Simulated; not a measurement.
# Ba2C (model cell, started as cuprite), mode at q = (0, 0, -0.5) of 131.7i cm⁻¹, pattern of space group no. 91: energy from the parent against largest atomic shift, fitted and tested on a withheld row

System: Ba2C (model cell, started as cuprite), mode at q = (0, 0, -0.5) of 131.7i cm⁻¹, pattern of space group no. 91, 4 C and 8 Ba in the cell. Cell as run: a = 6.182, b = 6.182, c = 12.364 Å, angles 90.0, 90.0, 90.0°, 12 atoms. From the study “What Ba2C (model cell, started as cuprite) distorts into”.

Method: DFT PBEsol, scalar-relativistic, plane waves, PAW. Settings shared by all rows: cutoff 420 eV, Methfessel-Paxton occupations, smearing width 0.2 eV. Each path keeps the symmetry of its pattern, so a lower phase may lie along a pattern not tried. Spin-orbit coupling is left out, which can matter for the heavy elements here. The starting cell was built on a prototype and not taken from a measurement, so the phase need not exist.

Computed values, one withheld:

```csv
largest atomic shift (Å),energy from the parent (meV/atom)
0,0.00
0.04,-0.32
0.08,-1.27
0.14,-3.80
0.22,-8.35
0.32,-11.78
0.45,-4.95
0.6,?
```

**Question.** Choose a law, fit it, and give the withheld energy from the parent (largest atomic shift = 0.6 Å).

**Law.** Measured from the parent, where it is zero, the energy is expanded in even powers of the amplitude, as for a mode whose two signs are alike. In symbols, E = c2 u² + c4 u⁴ + c6 u⁶, with energy from the parent in meV/atom.

**Fit.** Least squares on 6 rows gives c2 = -221.902, c4 = 1106.82 and c6 = -650.158.

```csv
largest atomic shift (Å),computed,fit,computed − fit
0.04,-0.32,-0.352,0.032
0.08,-1.27,-1.375,0.105
0.14,-3.80,-3.929,0.129
0.22,-8.35,-8.221,-0.129
0.32,-11.78,-11.815,0.035
0.45,-4.95,-4.947,-0.003
```

The quadratic term is negative, so the parent is unstable along this mode; the fit's minimum lies at u = 0.333 Å, 11.9 meV/atom down.

**Prediction.** At largest atomic shift = 0.6 Å the law predicts 33.225 meV/atom. The computed value is 19.82 meV/atom, 13.405 below the prediction (40.3 % of it). The row lies beyond the fitted rows, so this is an extrapolation. The miss is 150 times the rms residual of the fit, 0.088.

So the prediction fails: the law follows the fitted rows but not this one.

Wall times in the study that this comes from, which may hold more runs than are used here (PBEsol, Ba2C, cutoff 420 eV), all on 8 threads of Arm Neoverse V2, shared host:

| run | atoms | k-mesh | q-mesh | runs | wall time |
| --- | --- | --- | --- | --- | --- |
| SCF | 6 | 4×4×4 | – | 1 | 0.72 s |
| cell relaxation | 6 | 6×6×6 | – | 3 | 2.9 to 8.2 s each |
| DFPT phonons | 6 | 6×6×6 | – | 1 | 26 s |
| DFPT phonons | 6 | 6×6×6 | 2×2×2 | 1 | 2 min |
| SCF | 12 | 6×6×4 | – | 8 | 6 to 13 s each |

[Logs are printed without paths, hosts, clocks, repeated set-up lines and the standing remarks that a program may print on its own settings, such as how far it seeks lower states.]

[Hosts, paths, dates, database ids (printed as entryN), source tags and the programs' standing remarks are cut or masked in the printed files.]
